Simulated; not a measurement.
## MoS2/WS2 (heterobilayer): the gap up the ladder of methods

Which level of theory is worth its cost for the gap of MoS2/WS2 (heterobilayer)?

Method: density functionals, hybrids and G0W0, plane waves, PAW.

## (1) Set-up

The cell holds 6 atoms: 1 Mo, 4 S and 1 W. Cell: a = 3.116 Å, b = 3.116 Å, c = 41.200 Å, α = 90.0°, β = 90.0°, γ = 120.0°. Regions: layer 1 (MoS2), 3 atoms (1 Mo and 2 S); layer 2 (WS2), 3 atoms (1 W and 2 S). Vacuum lies along c.

The structure was relaxed with PBEsol-D3(BJ). The runs that relaxed it are not among those shown. Spin-orbit coupling is left out unless a step names it. The default PAW set here is soft_1. Its files were made with PBE; for other functionals the partial waves and projectors stay those of PBE. The Coulomb interaction is cut off across the vacuum.

## (2) PBEsol on the 9×9×1 mesh

Levels along a band path, at the cheap level, show where the edges lie and whether the meshes to come will hold them.

This step: DFT, PBEsol, plane waves, PAW.

File input.yaml:

```yaml
crystal:
  lattice:
    - [3.1163843718, 0.0, 0.0]
    - [-1.5581921859, 2.6988680339, 0.0]
    - [0.0, 0.0, 41.2]
  atoms:
    - { symbol: Mo, position: [0.3333333333, 0.6666666667, 0.4284835154] }
    - { symbol: S, position: [0.6666666667, 0.3333333333, 0.4664004256] }
    - { symbol: S, position: [0.6666666667, 0.3333333333, 0.3905485319] }
    - { symbol: W, position: [0.6666666667, 0.3333333333, 0.5712424273] }
    - { symbol: S, position: [0.3333333333, 0.6666666667, 0.6094514681] }
    - { symbol: S, position: [0.3333333333, 0.6666666667, 0.5330469004] }
  periodic: [true, true, false]
kpoints:
  mp_grid: { grid: [9, 9, 1] }
  band_path:
    path:
      - [0, 0, 0]
      - [0.5, 0, 0]
      - [0.3333333333333, 0.3333333333333, 0]
      - [0, 0, 0]
    npoints: 10
hamiltonian:
  xc: pbesol
  pseudopotentials: { kind: paw, paw: { folder: "./paw" } }
scf:
  occupations: { method: fermi_dirac, width: 0.02 }
  n_extra_bands: 6
output:
  eigenvalues: true
  write_density: true
  write_potential: true
  elf: true
  volumetric_format: npy
```

The run is started by

```
dft run input.yaml --threads 3 --pin off --max-ram 92160MiB --backend cuda --events-out ev --progress --plain --runs-dir out --devices 1 --max-vram 13GiB
```

Numbers of over 12 decimals in the logs are rounded to 6 here.

What it wrote:

```text
Warning: <dir> the record states the generating functional pbe (its physics header spells it `PBE`), which answers neither for hamiltonian.xc's functional nor for the pbesol family's — results may be inconsistent (PPs are generated against a specific XC)
Warning: <dir> the record states the generating functional pbe (its physics header spells it `PBE`), which answers neither for hamiltonian.xc's functional nor for the pbesol family's — results may be inconsistent (PPs are generated against a specific XC)
Warning: <dir> the record states the generating functional pbe (its physics header spells it `PBE`), which answers neither for hamiltonian.xc's functional nor for the pbesol family's — results may be inconsistent (PPs are generated against a specific XC)
scf.n_extra_bands = 6 over 26 filled bands (N_el = 52.0): the run solves 32 bands
GPUs: using 1 of 1 available (devices: 1).
Engine: dft, x86_64-unknown-linux-gnu
Pseudopotentials: kind: paw
Pseudopotential: Mo, paw, valence charge 14, recommended cutoff 420 eV (normal), <dir>
Pseudopotential: S, paw, valence charge 6, recommended cutoff 420 eV (normal), <dir>
Pseudopotential: W, paw, valence charge 14, recommended cutoff 420 eV (normal), <dir>
Functional definition: PBEsol
  exchange = pbesol_x
  correlation = pbesol_c
device memory: the entry about to start is reckoned to put 3.0 GiB on a device that reports 61.1 GiB free (of which the cap on the GPU budget leaves the run 13.0 GiB)
GPU FFT provider: cuFFT
GPU libraries: cuBLAS 13.8.2, cuFFT 12.4.0, cuSOLVER 12.3.4
Crystal: 6 atoms, lattice volume = 346.521 Å³
Basis set: ecut = 420 eV, 6725 PW (Γ)
Bands: 32, of which v1, the nominal top of the filled ones, is band 26 counted from 1 (25 counted from 0)
Symmetry: 6 space group operations
Space group: P3m1 (ITA 156), of the structure as read, at distance tolerance 7.0e-5 Å
k-points: 12 of 81 (time reversal used)
Non-local potential: Mo, projectors of the file, l = 0: 3, l = 1: 2, l = 2: 2, l = 3: 1
Non-local potential: S, projectors of the file, l = 0: 2, l = 1: 2, l = 2: 1
Non-local potential: W, projectors of the file, l = 0: 3, l = 1: 2, l = 2: 2, l = 3: 1
PAW form: soft (Blöchl's): semilocal exchange-correlation on the pseudo side does not see the compensation charge
PAW frozen core: Mo, regenerated for the run's functional, and the local potential with it (the file was generated under x = pbe(κ = 0.804, μ = 0.219515), c = pbe(β = 0.066725))
PAW frozen core: S, regenerated for the run's functional, and the local potential with it (the file was generated under x = pbe(κ = 0.804, μ = 0.219515), c = pbe(β = 0.066725))
PAW frozen core: W, regenerated for the run's functional, and the local potential with it (the file was generated under x = pbe(κ = 0.804, μ = 0.219515), c = pbe(β = 0.066725))
PAW one-centre angular grid: Mo, 590 points (default); XC on 64 Gauss nodes
PAW one-centre angular grid: S, 110 points (default); XC on 64 Gauss nodes
PAW one-centre angular grid: W, 590 points (default); XC on 64 Gauss nodes
Initial wavefunctions: pseudopotential atomic-orbital guess
GPU buffer pool allocated for 165888 grid points (all kernels)
GPU transforms: local potential and band sums: pruned to the plane-wave sphere, on 24×24×288
Functional: x = pbesol(κ = 0.804, μ = 0.123457), c = pbesol(β = 0.046)
SCF iter   1: F=—  HF=-18702.022077 eV  |F-HF|=—  |Δ(HF+E_count)|=         —  Δρ=3.76e-2  dr2=6.79e0  ethr=3.10e-3  ⟨swp⟩=19.1  Hψ=3602  notcnv=0
preconditioner: auto → Resta (q_TF=auto, 1.989 Å⁻¹)  ε∞=2.9  [insulator: Δε(μ)=1.044 eV  Ē_g=8.797 eV  σ=0.020 eV  W_gap=1.00  n_scr=26 (ndim 8)  ℏωp=12.0 eV  f_vac=0.688  D(μ)=0.00/eV (n_scr^D=0)  ε∞_Penn≈2.9  vacuum switching on, ρ_ref=5.6e-3 e/Å³]
SCF iter   2: F=—  HF=-18700.825210 eV  |F-HF|=—  |Δ(HF+E_count)|=    1.20e0  Δρ=2.07e-2  dr2=4.19e0  ethr=3.10e-3  ⟨swp⟩=4.6  Hψ=1131  notcnv=0  defer=12
preconditioner: auto → LDOS  [insulator: Δε(μ)=0.095 eV  Ē_g=8.097 eV  σ=0.020 eV  W_gap=0.82  n_scr=26 (ndim 8)  ℏωp=12.0 eV  f_vac=0.689  D(μ)=0.27/eV (n_scr^D=4)  ε∞_Penn≈3.2  β→1.0]
SCF iter   3: F=—  HF=-18700.587235 eV  |F-HF|=—  |Δ(HF+E_count)|=   2.38e-1  Δρ=1.23e-2  dr2=2.36e0  ethr=3.10e-3  ⟨swp⟩=5.1  Hψ=1060  notcnv=0  defer=12
SCF iter   4: F=—  HF=-18700.442907 eV  |F-HF|=—  |Δ(HF+E_count)|=   1.44e-1  Δρ=8.17e-3  dr2=2.50e0  ethr=3.10e-3  ⟨swp⟩=4.3  Hψ=774  notcnv=0  defer=12
SCF iter   5: F=—  HF=-18700.223235 eV  |F-HF|=—  |Δ(HF+E_count)|=   2.20e-1  Δρ=3.32e-3  dr2=1.13e-1  ethr=3.10e-3  ⟨swp⟩=3.8  Hψ=649  notcnv=0
SCF iter   6: F=—  HF=-18700.245645 eV  |F-HF|=—  |Δ(HF+E_count)|=   2.24e-2  Δρ=3.20e-3  dr2=2.16e-1  ethr=2.17e-4  ⟨swp⟩=4.2  Hψ=916  notcnv=0  defer=24
SCF iter   7: F=—  HF=-18700.226858 eV  |F-HF|=—  |Δ(HF+E_count)|=   1.88e-2  Δρ=1.54e-3  dr2=5.39e-2  ethr=2.17e-4  ⟨swp⟩=5.3  Hψ=1293  notcnv=0
SCF iter   8: F=—  HF=-18700.220990 eV  |F-HF|=—  |Δ(HF+E_count)|=   5.87e-3  Δρ=6.93e-4  dr2=6.68e-3  ethr=1.04e-4  ⟨swp⟩=4.2  Hψ=712  notcnv=0
SCF iter   9: F=—  HF=-18700.220163 eV  |F-HF|=—  |Δ(HF+E_count)|=   8.27e-4  Δρ=2.21e-4  dr2=2.41e-4  ethr=1.28e-5  ⟨swp⟩=3.2  Hψ=857  notcnv=0
SCF iter  10: F=—  HF=-18700.220189 eV  |F-HF|=—  |Δ(HF+E_count)|=   2.63e-5  Δρ=9.32e-5  dr2=3.31e-5  ethr=4.63e-7  ⟨swp⟩=3.7  Hψ=978  notcnv=0  defer=4
SCF iter  11: F=—  HF=-18700.220521 eV  |F-HF|=—  |Δ(HF+E_count)|=   3.32e-4  Δρ=2.97e-5  dr2=1.05e-5  ethr=6.36e-8  ⟨swp⟩=3.1  Hψ=795  notcnv=0  defer=4
SCF iter  12: F=—  HF=-18700.220520 eV  |F-HF|=—  |Δ(HF+E_count)|=   1.18e-6  Δρ=9.08e-6  dr2=6.60e-7  ethr=2.03e-8  ⟨swp⟩=2.9  Hψ=708  notcnv=0  defer=4
SCF iter  13: F=—  HF=-18700.220520 eV  |F-HF|=—  |Δ(HF+E_count)|=   4.19e-8  Δρ=4.37e-6  dr2=4.20e-7  ethr=1.27e-9  ⟨swp⟩=3.6  Hψ=839  notcnv=0  defer=4
SCF iter  14: F=—  HF=-18700.220520 eV  |F-HF|=—  |Δ(HF+E_count)|=   6.36e-9  Δρ=2.96e-6  dr2=1.49e-7  ethr=8.08e-10  ⟨swp⟩=3.0  Hψ=643  notcnv=0  defer=4
SCF iter  15: F=-18700.220520 eV  HF=-18700.220520 eV  |F-HF|=4.50e-8  |Δ(HF+E_count)|=   6.75e-9  Δρ=1.30e-6  dr2=4.87e-8  ethr=1.92e-10  ⟨swp⟩=9.6  Hψ=1306  notcnv=0
SCF 1 converged in 15 iterations: F = -18700.220520 eV  dr2 = 4.87e-8
[...]
device memory: the entry about to start is reckoned to put 3.9 GiB on a device that reports 54.3 GiB free (of which the cap on the GPU budget leaves the run 13.0 GiB)
NSCF: frozen V_eff on 31 k-points
WARN: The output density's exchange-correlation potential varies sharply where the density is thin. Do not read a vacuum level from v_tot or v_xc, or from such a field of the output density. On a cell that repeats whose density bears no net charge and no dipole along the vacuum's axis use v_es (v_loc + v_h of the components); under efield.dipole_correction with no amplitude use v_es + v_field, which holds any externa [...]
SCF converged after 15 iterations
Free energy (F): -18700.220520 eV
Harris-Foulkes:  -18700.220520 eV  (|F-HF|=4.50e-8)
Internal energy: -18700.220520 eV  (E = F + TS)
E sigma→0 (E₀):  -18700.220520 eV
Fermi energy:    -4.680051 eV
--- Per-component energies (eV) ---
  E_band       = -1200.479747
  E_kinetic    = 1273.131213
  E_local      = -196547.632446  (includes V_loc(G=0)·N_el)
  E_nonlocal   = 266.173106
  E_hartree    = 97478.106530
  E_xc         = -796.186336
  E_vxc        = -784.678267  (∫ρ·V_xc dr)
  E_paw        = -13974.555010  (= ΣΔE_a)
  E_vpaw       = -363.671006  (= ΣTr[D̂ρ^β])
  E_aug_tail   = 0.000194  (compensation charges beyond the density's cutoff)
  E_ewald      = 93600.063273
  E_core_change = 0.678955  (= ΣΔE_core)
  E_smearing   = -0.000000  (= −TS)
  E_closure    = 0.000000  (closes the sum)
  Σ components = -18700.220520   (vs F -18700.220520, Δ=0.00e0)
--- Band table (eV; the first three rows and the last of 12) ---
  k-point 0: bands = [... 22 lower, -7.2437, -7.2437, -6.2355, -5.2400, -2.9896, -2.9896, -2.7684, -2.7684, ... 2 higher]
  k-point 1: bands = [... 22 lower, -7.2082, -6.8005, -6.2578, -5.5922, -3.1959, -3.1485, -2.9889, -2.9428, ... 2 higher]
  k-point 2: bands = [... 22 lower, -7.4691, -7.0089, -6.6017, -6.4972, -3.7639, -3.3773, -3.2893, -3.0043, ... 2 higher]
  k-point 11: bands = [... 22 lower, -8.0957, -8.0917, -5.9677, -5.7251, -4.0223, -3.6655, -3.2101, -2.2881, ... 2 higher]
```

Elapsed: 17 s, on 1 × NVIDIA H100 80GB HBM3 (shared by 6 runs) with 3 threads of AMD EPYC 7R13 (Zen 3), shared host; peak memory 1 GiB.

Numbers from this step:

```yaml
filled_bands: 26
gap: 1.080 eV
valence_top_at: Γ
conduction_bottom_at: k = (0.167, 0.167, 0.000)
least_direct_gap: 1.703 eV
cell_height: 41.20 Å
thickness_between_outer_atoms: 9.019 Å
ionisation_potential_top_face: 5.214 eV
electron_affinity_top_face: 4.134 eV
```

The gap is indirect, with the least direct gap 0.62 eV higher.

## (3) PBEsol+SOC on the 9×9×1 mesh

Spin-orbit coupling can split or shift the edges; a non-collinear run measures by how much.

This step: DFT, PBEsol with spin-orbit coupling, plane waves, PAW.

input.yaml, the sections that differ from step 2:

```yaml
kpoints:
  mp_grid: { grid: [9, 9, 1] }
  band_path:
    path:
      - [0.0, 0.0, 0.0]
      - [0.5, 0.0, 0.0]
      - [0.3333333333, 0.3333333333, 0.0]
      - [0.1666666667, 0.1666666667, 0.0]
    npoints: 1
hamiltonian:
  xc: pbesol
  pseudopotentials: { kind: paw_fr, paw: { folder: "./paw" } }
scf:
  occupations: { method: fermi_dirac, width: 0.02 }
  n_extra_bands: 12
magnetization:
  noncollinear: true
  spin_orbit: true
# crystal, output: as in step 2
```

What it wrote:

```text
[...]
GPUs: using 1 of 1 available (devices: 1).
[...]
non-collinear run that drives no moment, with spin-orbit: no starting moment large enough to seed its density (crystal.atoms[].spin), no starting occupations that ask for one, no magnetisation constraint and no magnetic field, so the semilocal B_xc is pinned to zero
[...]
GPU FFT provider: cuFFT
GPU libraries: cuBLAS 13.8.2, cuFFT 12.4.0, cuSOLVER 12.3.4
Crystal: 6 atoms, lattice volume = 346.521 Å³
Basis set: ecut = 420 eV, 6725 PW (Γ)
Bands: 64, of which v1, the nominal top of the filled ones, is band 52 counted from 1 (51 counted from 0)
Symmetry: 6 space group operations + 6 with time reversal
[...]
k-points: 12 of 81 (time reversal used)
Projection manifold: j_resolved (fully-relativistic pseudo-atomic orbitals)
[...]
GPU buffer pool allocated for 165888 grid points (all kernels)
[...]
site 1: m = (+0.0000, +0.0000, +0.0000) μB, |m| = 0.0000 μB  (R = 0.98 Å)
  site 2: m = (+0.0000, +0.0000, +0.0000) μB, |m| = 0.0000 μB  (R = 0.98 Å)
  site 3: m = (+0.0000, +0.0000, +0.0000) μB, |m| = 0.0000 μB  (R = 0.99 Å)
  site 4: m = (+0.0000, +0.0000, +0.0000) μB, |m| = 0.0000 μB  (R = 0.99 Å)
  site 5: m = (+0.0000, +0.0000, +0.0000) μB, |m| = 0.0000 μB  (R = 0.99 Å)
Free energy (F): -18725.512393 eV
[...]
Internal energy: -18725.512393 eV  (E = F + TS)
E sigma→0 (E₀):  -18725.512393 eV
Fermi energy:    -4.681277 eV
[...]
--- Band table (eV; the first three rows and the last of 12) ---
  k-point 0: bands = [... 48 lower, -6.2132, -6.2132, -5.2276, -5.2276, -3.0300, -3.0300, -2.9543, -2.9543, ... 8 higher]
  k-point 1: bands = [... 48 lower, -6.2450, -6.2383, -5.5852, -5.5778, -3.2192, -3.1957, -3.1554, -3.1434, ... 8 higher]
  k-point 2: bands = [... 48 lower, -6.5945, -6.5911, -6.4819, -6.4775, -3.7841, -3.7610, -3.3931, -3.3765, ... 8 higher]
  k-point 11: bands = [... 48 lower, -6.0213, -5.9973, -5.8152, -5.5350, -4.0253, -4.0239, -3.7315, -3.6704, ... 8 higher]
[key lines of the parts left out:]
SCF converged after 12 iterations
Magnetization: |M| = 0.0000 μB,  M = (+0.0000, +0.0000, +0.0000) μB
```

Wall time 20 s (1 × NVIDIA H100 80GB HBM3 (shared by 6 runs) with 3 threads); peak memory 1.2 GiB.

This step gave:

```
gap                             : 1.039 eV
valence top at                  : Γ
conduction bottom at            : k = (0.167, 0.167, 0.000)
least direct gap                : 1.510 eV
cell height                     : 41.20 Å
thickness between outer atoms   : 9.019 Å
ionisation potential (top face) : 5.201 eV
electron affinity (top face)    : 4.162 eV
```

The gap stands −0.04 eV against PBEsol.

## (4) HSE06 on the 9×9×1 mesh

HSE06 mixes in a quarter of exact exchange at short range. Exchange couples all pairs of k points, which makes a full band path dear, so levels are read on the mesh and at chosen points.

This step: DFT, HSE06, plane waves, PAW.

input.yaml, the sections that differ from step 3:

```yaml
hamiltonian:
  xc: hse06
  pseudopotentials: { kind: paw, paw: { folder: "./paw" } }
scf:
  occupations: { method: fixed }
  n_extra_bands: 6
output:
  eigenvalues: true
# crystal, kpoints: as in step 3
# magnetization: removed
```

What it wrote:

```text
[...]
GPUs: using 1 of 1 available (devices: 1).
[...]
davidson cushion auto → on  (no smearing: the cushion is to keep the highest requested band from converging to the state above it; pin scf.eigensolver.cushion to override)
[...]
GPU FFT provider: cuFFT
GPU libraries: cuBLAS 13.8.2, cuFFT 12.4.0, cuSOLVER 12.3.4
Crystal: 6 atoms, lattice volume = 346.521 Å³
Basis set: ecut = 420 eV, 6725 PW (Γ)
[...]
k-point 0: bands = [... 22 lower, -7.8222, -7.8222, -6.6794, -5.6206, -2.6489, -2.6489, -2.4441, -2.4441, ... 2 higher]
  k-point 1: bands = [... 22 lower, -7.8328, -7.4276, -6.7211, -6.0054, -2.8899, -2.8120, -2.6981, -2.6297, ... 2 higher]
  k-point 2: bands = [... 22 lower, -8.1649, -7.6779, -7.1170, -6.9819, -3.5124, -3.1243, -2.9925, -2.7085, ... 2 higher]
  k-point 11: bands = [... 22 lower, -8.9081, -8.8980, -6.3493, -6.0761, -3.9171, -3.4884, -2.8038, -1.8101, ... 2 higher]
  the weakly bound empty levels are not read free of the cell's end (exact_exchange)
[key lines of the parts left out:]
Free energy (F): -18960.221203 eV
Fermi energy:    -5.620645 eV
```

Run time: 59 s. Hardware: 1 × NVIDIA H100 80GB HBM3 (shared by 6 runs) with 3 threads; peak memory 1.9 GiB; 61 s of CPU time.

Numbers from this step:

```
gap                             : 1.679 eV
valence top at                  : Γ
conduction bottom at            : k = (0.167, 0.167, 0.000)
least direct gap                : 2.159 eV
ionisation potential (top face) : 5.599 eV
electron affinity (top face)    : 3.920 eV
```

The gap stands +0.60 eV against PBEsol.

(Part 1 of 2 ends here.)

[Paths, hosts, dates, memory and timing lines, banners, echoed tables and standing remarks are left out of the program output.]

[Logs are printed without paths, hosts, clocks, repeated set-up lines and the standing remarks that a program may print on its own settings, such as how far it seeks lower states.]

[Runs of the session that timed out or met a known fault of the program may be left out.]

[Cells called generated may have been cut or substituted from an entry of the Crystallography Open Database or the Materials Project.]

[Hosts, paths, dates, database ids (printed as entryN), source tags and the programs' standing remarks are cut or masked in the printed files.]
